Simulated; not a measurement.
# Simulated STM of Au(111)-(2x2)-Sb surface alloy

What would an STM show on Au(111)-(2x2)-Sb surface alloy at several biases?

Calculated with an electronic-structure code; plane-wave DFT, LDA, built-in PAW, in the first sound run; inputs show where later runs differ.

## 1. The structure

The cell holds 16 atoms: 15 Au and 1 Sb. Cell: a = 5.770 Å, b = 5.770 Å, c = 24.415 Å, α = 90.0°, β = 90.0°, γ = 60.0°. Vacuum lies along c.

As a file:

```cif
data_structure
_symmetry_space_group_name_H-M 'P 1'
_symmetry_Int_Tables_number 1
_cell_length_a 5.7700
_cell_length_b 5.7700
_cell_length_c 24.4148
_cell_angle_alpha 90.000
_cell_angle_beta 90.000
_cell_angle_gamma 60.000
_cell_volume 703.94
loop_
_atom_site_label
_atom_site_type_symbol
_atom_site_fract_x
_atom_site_fract_y
_atom_site_fract_z
_atom_site_occupancy
Au1 Au 0.00000 0.00000 0.34815 1
Au2 Au 0.00000 0.50000 0.34815 1
Au3 Au 0.50000 0.00000 0.34815 1
Au4 Au 0.50000 0.50000 0.34815 1
Au5 Au 0.16667 0.16667 0.44463 1
Au6 Au 0.16667 0.66667 0.44463 1
Au7 Au 0.66667 0.16667 0.44463 1
Au8 Au 0.66667 0.66667 0.44463 1
Au9 Au 0.33333 0.33333 0.54111 1
Au10 Au 0.33333 0.83333 0.54111 1
Au11 Au 0.83333 0.33333 0.54111 1
Au12 Au 0.83333 0.83333 0.54111 1
Au13 Au 0.00000 0.00000 0.63760 1
Au14 Au 0.00000 0.50000 0.63760 1
Au15 Au 0.50000 0.00000 0.63760 1
Sb16 Sb 0.50000 0.50000 0.65185 1
```

## 2. Relaxing the slab

The structure is relaxed first, because levels and dipoles at a surface follow the positions of the outer atoms.

The input, input.yaml:

```yaml
crystal:
  lattice:
    - [5.7699913345, 0.0, 0.0]
    - [2.8849956672, 4.9969590753, 0.0]
    - [0.0, 0.0, 24.4147672949]
  atoms:
    - { symbol: Au, position: [0.0, 0.0, 0.3481499495] }
    - { symbol: Au, position: [0.0, 0.5, 0.3481499495] }
    - { symbol: Au, position: [0.5, 0.0, 0.3481499495] }
    - { symbol: Au, position: [0.5, 0.5, 0.3481499495] }
    - { symbol: Au, position: [0.16666667, 0.16666667, 0.4446320936] }
    - { symbol: Au, position: [0.16666667, 0.66666667, 0.4446320936] }
    - { symbol: Au, position: [0.66666667, 0.16666667, 0.4446320936] }
    - { symbol: Au, position: [0.66666667, 0.66666667, 0.4446320936] }
    - { symbol: Au, position: [0.33333333, 0.33333333, 0.5411142378] }
    - { symbol: Au, position: [0.33333333, 0.83333333, 0.5411142378] }
    - { symbol: Au, position: [0.83333333, 0.33333333, 0.5411142378] }
    - { symbol: Au, position: [0.83333333, 0.83333333, 0.5411142378] }
    - { symbol: Au, position: [0.0, 0.0, 0.637596382] }
    - { symbol: Au, position: [0.0, 0.5, 0.637596382] }
    - { symbol: Au, position: [0.5, 0.0, 0.637596382] }
    - { symbol: Sb, position: [0.5, 0.5, 0.6518500505] }
kpoints:
  mp_grid: { grid: [6, 6, 1] }
hamiltonian:
  xc: lda
scf:
  occupations: { method: fermi_dirac, width: 0.1 }
  convergence: { dr2_threshold: 1.0e-08 }
efield:
  axis: 3
  dipole_correction: true
  ramp_position: 0.97
  ramp_width: 0.06
relax:
  f_tol: 0.015
  max_steps: 90
  constraints: [{ sites: [0, 1, 2, 3, 4, 5, 6, 7] }]
output:
  write_potential: true
  write_density: true
  volumetric_format: npy
```

The run is started by

```sh
$ dft run input.yaml --threads 4 --pin off --max-ram 12288MiB --backend cpu --events-out ev --progress --plain --runs-dir out
```

Numbers of over 12 decimals in the logs are rounded to 6 here.

Output:

```text
Engine: dft, aarch64-unknown-linux-gnu
Pseudopotentials: kind: paw
Pseudopotential: Au, paw, valence charge 19, recommended cutoff 420 eV (normal), Au.paw
Pseudopotential: Sb, paw, valence charge 15, recommended cutoff 420 eV (normal), Sb.paw
Functional definition: SPW92
  exchange = slater_x
  correlation = pw_c
Crystal: 16 atoms, lattice volume = 703.937 Å³
Basis set: ecut = 420 eV, 13821 PW (Γ)
Bands: 180, of which v1, the nominal top of the filled ones, is band 150 counted from 1 (149 counted from 0)
Symmetry: 6 space group operations
Space group: P3m1 (ITA 156), of the structure as read, at distance tolerance 8.9e-5 Å
k-points: 7 of 36 (time reversal used)
Non-local potential: Au, projectors of the file, l = 0: 3, l = 1: 2, l = 2: 2, l = 3: 1
Non-local potential: Sb, projectors of the file, l = 0: 2, l = 1: 2, l = 2: 2, l = 3: 2
PAW form: soft (Blöchl's): semilocal exchange-correlation on the pseudo side does not see the compensation charge
PAW frozen core: Au, regenerated for the run's functional, and the local potential with it (the file was generated under x = pbe(κ = 0.804, μ = 0.219515), c = pbe(β = 0.066725))
PAW frozen core: Sb, regenerated for the run's functional, and the local potential with it (the file was generated under x = pbe(κ = 0.804, μ = 0.219515), c = pbe(β = 0.066725))
PAW one-centre angular grid: Au, 590 points (default); XC on 64 Gauss nodes
PAW one-centre angular grid: Sb, 590 points (default); XC on 64 Gauss nodes
Initial density: superposition of atomic densities (neutral atoms: chi_scale 0, normalization atom), corrected by the library's trained network
Initial wavefunctions: pseudopotential atomic-orbital guess
Functional: x = slater, c = lda
SCF iter   1: F=—  HF=-199306.459981 eV  |F-HF|=—  |Δ(HF+E_count)|=         —  Δρ=6.01e-3  dr2=1.35e0  ethr=1.77e-3  p=0.037 e·Å  D=9.44e-3 V/Å  ΔV_dip=-0.23 eV  dr2_dipole=2.74e-1  V_vac-E_F(+/−)=4.77/5.00 eV  ⟨swp⟩=8.3  Hψ=5637  notcnv=0  defer=79
efield: sawtooth ramp at fractional position 0.9700 (set: `efield.ramp_position`, or a place that a band, a saddle search or an elastic batch's reference lends), width 0.0600; the density the first Hamiltonian is built on has a dipole p = 0.037 e·Å; the dipole correction subtracts the counter field D = 9.44e-3 V/Å, which shifts the + side's vacuum level by -0.23 eV against the − side's; the planar-averaged density in the ramp window peaks in size at 1.8e-5 e/Å³
preconditioner: auto → LDOS  [metal: Δε(μ)=0.162 eV  Ē_g=8.791 eV  σ=0.100 eV  W_gap=0.38  n_scr=150 (ndim 8)  ℏωp=18.2 eV  f_vac=0.562  D(μ)=6.59/eV (n_scr^D=28)  β→1.0]
SCF iter   2: F=—  HF=-199306.399932 eV  |F-HF|=—  |Δ(HF+E_count)|=   6.00e-2  Δρ=4.89e-3  dr2=2.48e-1  ethr=4.49e-4  p=0.120 e·Å  D=3.07e-2 V/Å  ΔV_dip=-0.75 eV  dr2_dipole=5.33e-3  V_vac-E_F(+/−)=5.00/5.76 eV  ⟨swp⟩=2.0  Hψ=2016  notcnv=0  defer=112
SCF iter   3: F=—  HF=-199306.343959 eV  |F-HF|=—  |Δ(HF+E_count)|=   5.60e-2  Δρ=1.26e-3  dr2=5.44e-2  ethr=8.28e-5  p=0.095 e·Å  D=2.43e-2 V/Å  ΔV_dip=-0.59 eV  dr2_dipole=9.26e-3  V_vac-E_F(+/−)=4.93/5.53 eV  ⟨swp⟩=2.1  Hψ=1906  notcnv=0  defer=112
SCF iter   4: F=—  HF=-199306.337878 eV  |F-HF|=—  |Δ(HF+E_count)|=   6.08e-3  Δρ=4.35e-4  dr2=4.61e-3  ethr=1.81e-5  p=0.104 e·Å  D=2.66e-2 V/Å  ΔV_dip=-0.65 eV  dr2_dipole=5.86e-4  V_vac-E_F(+/−)=4.95/5.60 eV  ⟨swp⟩=2.0  Hψ=1711  notcnv=0  defer=112
SCF iter   5: F=—  HF=-199306.337243 eV  |F-HF|=—  |Δ(HF+E_count)|=   6.35e-4  Δρ=1.09e-4  dr2=2.23e-4  ethr=1.54e-6  p=0.105 e·Å  D=2.71e-2 V/Å  ΔV_dip=-0.66 eV  dr2_dipole=3.42e-5  V_vac-E_F(+/−)=4.96/5.62 eV  ⟨swp⟩=2.0  Hψ=1736  notcnv=0  defer=112
SCF iter   6: F=—  HF=-199306.337240 eV  |F-HF|=—  |Δ(HF+E_count)|=   3.04e-6  Δρ=2.69e-5  dr2=7.18e-6  ethr=7.43e-8  p=0.105 e·Å  D=2.71e-2 V/Å  ΔV_dip=-0.66 eV  dr2_dipole=4.42e-7  V_vac-E_F(+/−)=4.95/5.62 eV  ⟨swp⟩=2.0  Hψ=1774  notcnv=0  defer=112
SCF iter   7: F=—  HF=-199306.337389 eV  |F-HF|=—  |Δ(HF+E_count)|=   1.49e-4  Δρ=9.79e-6  dr2=8.24e-7  ethr=2.39e-9  p=0.105 e·Å  D=2.70e-2 V/Å  ΔV_dip=-0.66 eV  dr2_dipole=1.29e-7  V_vac-E_F(+/−)=4.95/5.61 eV  ⟨swp⟩=2.1  Hψ=2286  notcnv=0  defer=110
SCF iter   8: F=—  HF=-199306.337389 eV  |F-HF|=—  |Δ(HF+E_count)|=   7.04e-7  Δρ=3.71e-6  dr2=2.22e-7  ethr=2.75e-10  p=0.105 e·Å  D=2.70e-2 V/Å  ΔV_dip=-0.66 eV  dr2_dipole=1.37e-8  V_vac-E_F(+/−)=4.95/5.61 eV  ⟨swp⟩=2.6  Hψ=2203  notcnv=0  defer=110
SCF iter   9: F=-199306.337389 eV  HF=-199306.337389 eV  |F-HF|=4.10e-9  |Δ(HF+E_count)|=   3.41e-8  Δρ=9.27e-7  dr2=9.30e-9  ethr=3.33e-12  p=0.105 e·Å  D=2.70e-2 V/Å  ΔV_dip=-0.66 eV  dr2_dipole=1.65e-9  V_vac-E_F(+/−)=4.95/5.61 eV  ⟨swp⟩=8.9  Hψ=9606  notcnv=0
SCF 1 converged in 9 iterations: F = -199306.337389 eV  dr2 = 9.30e-9
  greatest PAW one-centre occupation: 1.003 electrons in one spin orbital (limit 2), on the Au atom at site 4 (counted from 0), in its partial waves of l = 0
relax step   1: F+E_penalty+E_count = -199306.33738941 eV  Δ(F+E_penalty+E_count) = +0.000e0 eV  max|allowed force component| = 2.155e-1 eV/Å  Δτ_max = 0.0000 Å  (9 SCF iters, accepted)
Initial density: handed on by an earlier stage of this run
Initial wavefunctions: those handed on with the density
iter 1 solved again at ethr=7.79e-5 eV; its pass at ethr=3.10e-3 eV (dr2=2.34e-1 eV) is discarded
SCF iter   1: F=—  HF=-199306.395399 eV  |F-HF|=—  |Δ(HF+E_count)|=         —  Δρ=5.87e-3  dr2=2.29e-1  ethr=7.79e-5  p=0.105 e·Å  D=2.70e-2 V/Å  ΔV_dip=-0.66 eV  dr2_dipole=1.33e-3  V_vac-E_F(+/−)=4.94/5.60 eV  ⟨swp⟩=2.0  Hψ=5392  notcnv=0  defer=111
efield: sawtooth ramp at fractional position 0.9700 (set: `efield.ramp_position`, or a place that a band, a saddle search or an elastic batch's reference lends), width 0.0600; the density the first Hamiltonian is built on has a dipole p = 0.105 e·Å; the dipole correction subtracts the counter field D = 2.70e-2 V/Å, which shifts the + side's vacuum level by -0.66 eV against the − side's; the planar-averaged density in the ramp window peaks in size at 1.1e-5 e/Å³
preconditioner: auto → LDOS  [metal: Δε(μ)=0.041 eV  Ē_g=9.018 eV  σ=0.100 eV  W_gap=0.10  n_scr=150 (ndim 8)  ℏωp=18.2 eV  f_vac=0.568  D(μ)=8.01/eV (n_scr^D=40)  β→1.0]
SCF iter   2: F=—  HF=-199306.381063 eV  |F-HF|=—  |Δ(HF+E_count)|=   1.43e-2  Δρ=3.78e-3  dr2=2.40e-1  ethr=7.62e-5  p=0.084 e·Å  D=2.16e-2 V/Å  ΔV_dip=-0.53 eV  dr2_dipole=4.16e-2  V_vac-E_F(+/−)=5.07/5.60 eV  ⟨swp⟩=2.3  Hψ=2170  notcnv=0  defer=111
[...]
SCF 3 converged in 9 iterations: F = -199306.372067 eV  dr2 = 1.50e-9
relax step   3: F+E_penalty+E_count = -199306.37206702 eV  Δ(F+E_penalty+E_count) = -3.468e-2 eV  max|allowed force component| = 4.570e-2 eV/Å  Δτ_max = 0.0951 Å  (9 SCF iters, accepted)
SCF iter   1: F=—  HF=-199306.373024 eV  |F-HF|=—  |Δ(HF+E_count)|=         —  Δρ=3.79e-4  dr2=1.04e-3  ethr=5.72e-6  p=0.102 e·Å  D=2.62e-2 V/Å  ΔV_dip=-0.64 eV  dr2_dipole=5.10e-7  V_vac-E_F(+/−)=4.97/5.61 eV  ⟨swp⟩=3.1  Hψ=2893  notcnv=0  defer=112
efield: sawtooth ramp at fractional position 0.9700 (set: `efield.ramp_position`, or a place that a band, a saddle search or an elastic batch's reference lends), width 0.0600; the density the first Hamiltonian is built on has a dipole p = 0.102 e·Å; the dipole correction subtracts the counter field D = 2.62e-2 V/Å, which shifts the + side's vacuum level by -0.64 eV against the − side's; the planar-averaged density in the ramp window peaks in size at 4.0e-6 e/Å³
preconditioner: auto → LDOS  [metal: Δε(μ)=0.091 eV  Ē_g=8.978 eV  σ=0.100 eV  W_gap=0.22  n_scr=150 (ndim 8)  ℏωp=18.2 eV  f_vac=0.566  D(μ)=7.83/eV (n_scr^D=40)  β→1.0]
SCF iter   2: F=—  HF=-199306.372977 eV  |F-HF|=—  |Δ(HF+E_count)|=   4.72e-5  Δρ=2.30e-4  dr2=8.30e-4  ethr=3.47e-7  p=0.100 e·Å  D=2.58e-2 V/Å  ΔV_dip=-0.63 eV  dr2_dipole=1.10e-4  V_vac-E_F(+/−)=4.98/5.61 eV  ⟨swp⟩=2.3  Hψ=2415  notcnv=0  defer=112
SCF iter   3: F=—  HF=-199306.372802 eV  |F-HF|=—  |Δ(HF+E_count)|=   1.74e-4  Δρ=4.66e-5  dr2=2.76e-5  ethr=2.77e-7  p=0.101 e·Å  D=2.60e-2 V/Å  ΔV_dip=-0.63 eV  dr2_dipole=4.74e-7  V_vac-E_F(+/−)=4.98/5.61 eV  ⟨swp⟩=2.0  Hψ=1905  notcnv=0  defer=112
SCF iter   4: F=—  HF=-199306.372824 eV  |F-HF|=—  |Δ(HF+E_count)|=   2.15e-5  Δρ=1.89e-5  dr2=4.64e-6  ethr=9.21e-9  p=0.101 e·Å  D=2.59e-2 V/Å  ΔV_dip=-0.63 eV  dr2_dipole=2.59e-7  V_vac-E_F(+/−)=4.98/5.61 eV  ⟨swp⟩=3.0  Hψ=2484  notcnv=0  defer=112
SCF iter   5: F=—  HF=-199306.372963 eV  |F-HF|=—  |Δ(HF+E_count)|=   1.40e-4  Δρ=5.38e-6  dr2=5.03e-7  ethr=1.55e-9  p=0.101 e·Å  D=2.59e-2 V/Å  ΔV_dip=-0.63 eV  dr2_dipole=7.91e-8  V_vac-E_F(+/−)=4.98/5.61 eV  ⟨swp⟩=2.1  Hψ=1733  notcnv=0  defer=112
SCF iter   6: F=—  HF=-199306.372963 eV  |F-HF|=—  |Δ(HF+E_count)|=   7.28e-9  Δρ=1.52e-6  dr2=4.46e-8  ethr=1.68e-10  p=0.101 e·Å  D=2.59e-2 V/Å  ΔV_dip=-0.63 eV  dr2_dipole=7.66e-9  V_vac-E_F(+/−)=4.98/5.61 eV  ⟨swp⟩=2.0  Hψ=1755  notcnv=0  defer=112
SCF iter   7: F=-199306.372963 eV  HF=-199306.372963 eV  |F-HF|=1.43e-9  |Δ(HF+E_count)|=   1.15e-8  Δρ=4.71e-7  dr2=2.76e-9  ethr=3.33e-12  p=0.101 e·Å  D=2.59e-2 V/Å  ΔV_dip=-0.63 eV  dr2_dipole=4.18e-10  V_vac-E_F(+/−)=4.98/5.61 eV  ⟨swp⟩=10.4  Hψ=8790  notcnv=0
SCF 4 converged in 7 iterations: F = -199306.372963 eV  dr2 = 2.76e-9
relax step   4: F+E_penalty+E_count = -199306.37296338 eV  Δ(F+E_penalty+E_count) = -8.964e-4 eV  max|allowed force component| = 7.671e-3 eV/Å  Δτ_max = 0.0272 Å  (7 SCF iters, accepted)
NSCF: frozen V_eff on 7 k-points
the band table was solved once a step of the walk had ended and its energy, with any forces and stress, was formed, with the checks that follow a solve (5888 applications of the Hamiltonian). They found nothing against the state; the energy, forces and stress were not computed again (output.eigenvalues in the input reference)
WARN: The output density's exchange-correlation potential varies sharply where the density is thin. Do not read a vacuum level from v_tot or v_xc, or from such a field of the output density. On a cell that repeats whose density bears no net charge and no dipole along the vacuum's axis use v_es (v_loc + v_h of the components); under efield.dipole_correction with no amplitude use v_es + v_field, which holds any externa [...]
SCF converged after 7 iterations
Free energy (F): -199306.372963 eV
Harris-Foulkes:  -199306.372963 eV  (|F-HF|=1.43e-9)
Internal energy: -199306.129065 eV  (E = F + TS)
E sigma→0 (E₀):  -199306.251014 eV
Entropy (-TS):   -0.243898 eV (-15.244 meV/atom)
Fermi energy:    4.610608 eV
Dipole field:    D = 0.025852 V/Å  (p = 0.100571 e·Å, saw-weighted, corrected)
Work function:   Φ+ = 4.9777 eV   Φ− = 5.6089 eV
Levels:          The Fermi level and band energies are counted from a zero that moves with the ramp; work functions are not
--- Per-component energies (eV) ---
  E_band       = -7894.414672
  E_kinetic    = 9280.190951
  E_local      = -477041.606849  (includes V_loc(G=0)·N_el)
  E_nonlocal   = 1587.765741
  E_hartree    = 234248.411819
  E_xc         = -3532.361916
  E_vxc        = -4214.456124  (∫ρ·V_xc dr)
  E_paw        = -145779.806577  (= ΣΔE_a)
  E_vpaw       = -6004.997971  (= ΣTr[D̂ρ^β])
  E_aug_tail   = 0.020149  (compensation charges beyond the density's cutoff)
  E_efield     = 0.001300  (sawtooth field / dipole correction)
  E_vefield    = 1.827967  (∫n·V_field dr)
  E_ewald      = 181922.856729
  E_core_change = 8.399588  (= ΣΔE_core)
  E_smearing   = -0.243898  (= −TS)
  E_closure    = -0.000000  (closes the sum)
  Σ components = -199306.372963   (vs F -199306.372963, Δ=0.00e0)
--- Forces (eV/Å), atoms counted from 1 ---
  atom   1  Au    -0.02348548    -0.01355935     0.10969286
  atom   2  Au    -0.00000000     0.02711870     0.10969286
  atom   3  Au     0.02348548    -0.01355935     0.10969286
  atom   4  Au     0.00000000    -0.00000000     0.12925888
  atom   5  Au    -0.00000000    -0.00000000     0.03001646
  atom   6  Au    -0.00824592     0.00476079    -0.16403226
  atom   7  Au     0.00000000    -0.00952157    -0.16403226
  atom   8  Au     0.00824592     0.00476079    -0.16403226
  atom   9  Au    -0.00532380    -0.00307370    -0.00198017
  atom  10  Au    -0.00000000     0.00614740    -0.00198017
  atom  11  Au     0.00532380    -0.00307370    -0.00198017
  atom  12  Au    -0.00000000    -0.00000000    -0.00216744
  atom  13  Au    -0.00377629    -0.00218024     0.00654699
  atom  14  Au    -0.00000000     0.00436049     0.00654699
  atom  15  Au     0.00377629    -0.00218024     0.00654699
  atom  16  Sb     0.00000000     0.00000000    -0.00767073
  max |Σ_I F_I| component: 1.19e-4 eV/Å
--- Band table (eV; the first three rows and the last of 7) ---
  k-point 0: bands = [... 146 lower, 3.2955, 4.0539, 4.5178, 4.7401, 4.7401, 5.4227, 5.4832, 5.4832, ... 26 higher]
  k-point 1: bands = [... 146 lower, 3.3344, 3.7296, 4.3216, 4.5373, 4.6317, 4.6956, 5.0993, 5.4963, ... 26 higher]
  k-point 2: bands = [... 146 lower, 3.6514, 3.7171, 3.7469, 4.6331, 4.6654, 5.2261, 5.7550, 5.8300, ... 26 higher]
  k-point 6: bands = [... 146 lower, 2.9595, 3.4065, 3.4904, 4.5414, 5.2841, 5.4429, 5.6873, 6.4185, ... 26 higher]
--- Relaxed structure (4 steps of the walk, 3 accepted, 0 SCFs on fresh bases) ---
  F+E_penalty+E_count = -199306.37296338 eV   max|allowed force component| = 7.671e-3 eV/Å
  atoms:
    - { symbol: Au, position: [0.0, 0.0, 0.3481499495] }
    - { symbol: Au, position: [2.7755575615628914e-17, 0.500000, 0.3481499495] }
    - { symbol: Au, position: [0.500000, 0.0, 0.3481499495] }
    - { symbol: Au, position: [0.500000, 0.5, 0.3481499495] }
    - { symbol: Au, position: [0.166667, 0.166667, 0.444632] }
    - { symbol: Au, position: [0.166667, 0.666667, 0.444632] }
    - { symbol: Au, position: [0.666667, 0.166667, 0.444632] }
    - { symbol: Au, position: [0.666667, 0.666667, 0.444632] }
    - { symbol: Au, position: [0.335090, 0.335090, 0.539318] }
    - { symbol: Au, position: [0.335090, 0.829820, 0.539318] }
    - { symbol: Au, position: [0.829820, 0.335090, 0.539318] }
    - { symbol: Au, position: [0.833333, 0.833333, 0.538795] }
    - { symbol: Au, position: [-0.000372605, -0.000372605, 0.634661] }
    - { symbol: Au, position: [-0.000372605, 0.500745, 0.634661] }
    - { symbol: Au, position: [0.500745, -0.000372605, 0.634661] }
    - { symbol: Sb, position: [0.500000, 0.5, 0.646842] }
```

Run time: 89 s. Hardware: 4 threads of Arm Neoverse V2, shared host; peak memory 2.7 GiB; 5.8 min of CPU time.

The steps of the relaxation:

```csv
step,energy less that of the first step (eV),largest force component (eV/Å)
1,0.0000,0.2155
2,0.0098,0.2928
3,-0.0347,0.0457
4,-0.0356,0.0077
```

Relaxation step 2 was tried and not accepted.

Forces are held to the 6 operations that the run works with; a distortion that breaks them can't arise in this run.

The atoms that moved most (Å):

```csv
atom,dx,dy,dz,length
Sb16,0.000,0.000,-0.122,0.122
Au13,-0.003,-0.002,-0.072,0.072
Au15,0.003,-0.002,-0.072,0.072
Au14,0.000,0.004,-0.072,0.072
Au12,0.000,0.000,-0.057,0.057
Au9,0.015,0.009,-0.044,0.047
Au10,0.000,-0.018,-0.044,0.047
Au11,-0.015,0.009,-0.044,0.047
```

This step gave:

- energy at zero smearing: -199306.2510 eV
- work function, upper face: 4.978 eV
- work function, lower face: 5.609 eV
- dipole along the normal: 0.1006 e·Å
- step between the vacuum levels: -0.6312 eV

The relaxation took 4 steps and lowered the energy by 0.036 eV; the largest force on the free atoms ends at 0.0077 eV/Å.

The work function of the upper face is 4.98 eV.

(Continued in part 2 of 3.)

[Logs are printed without paths, hosts, clocks, repeated set-up lines and the standing remarks that a program may print on its own settings, such as how far it seeks lower states.]

[Hosts, paths, dates, database ids (printed as entryN), source tags and the programs' standing remarks are cut or masked in the printed files.]
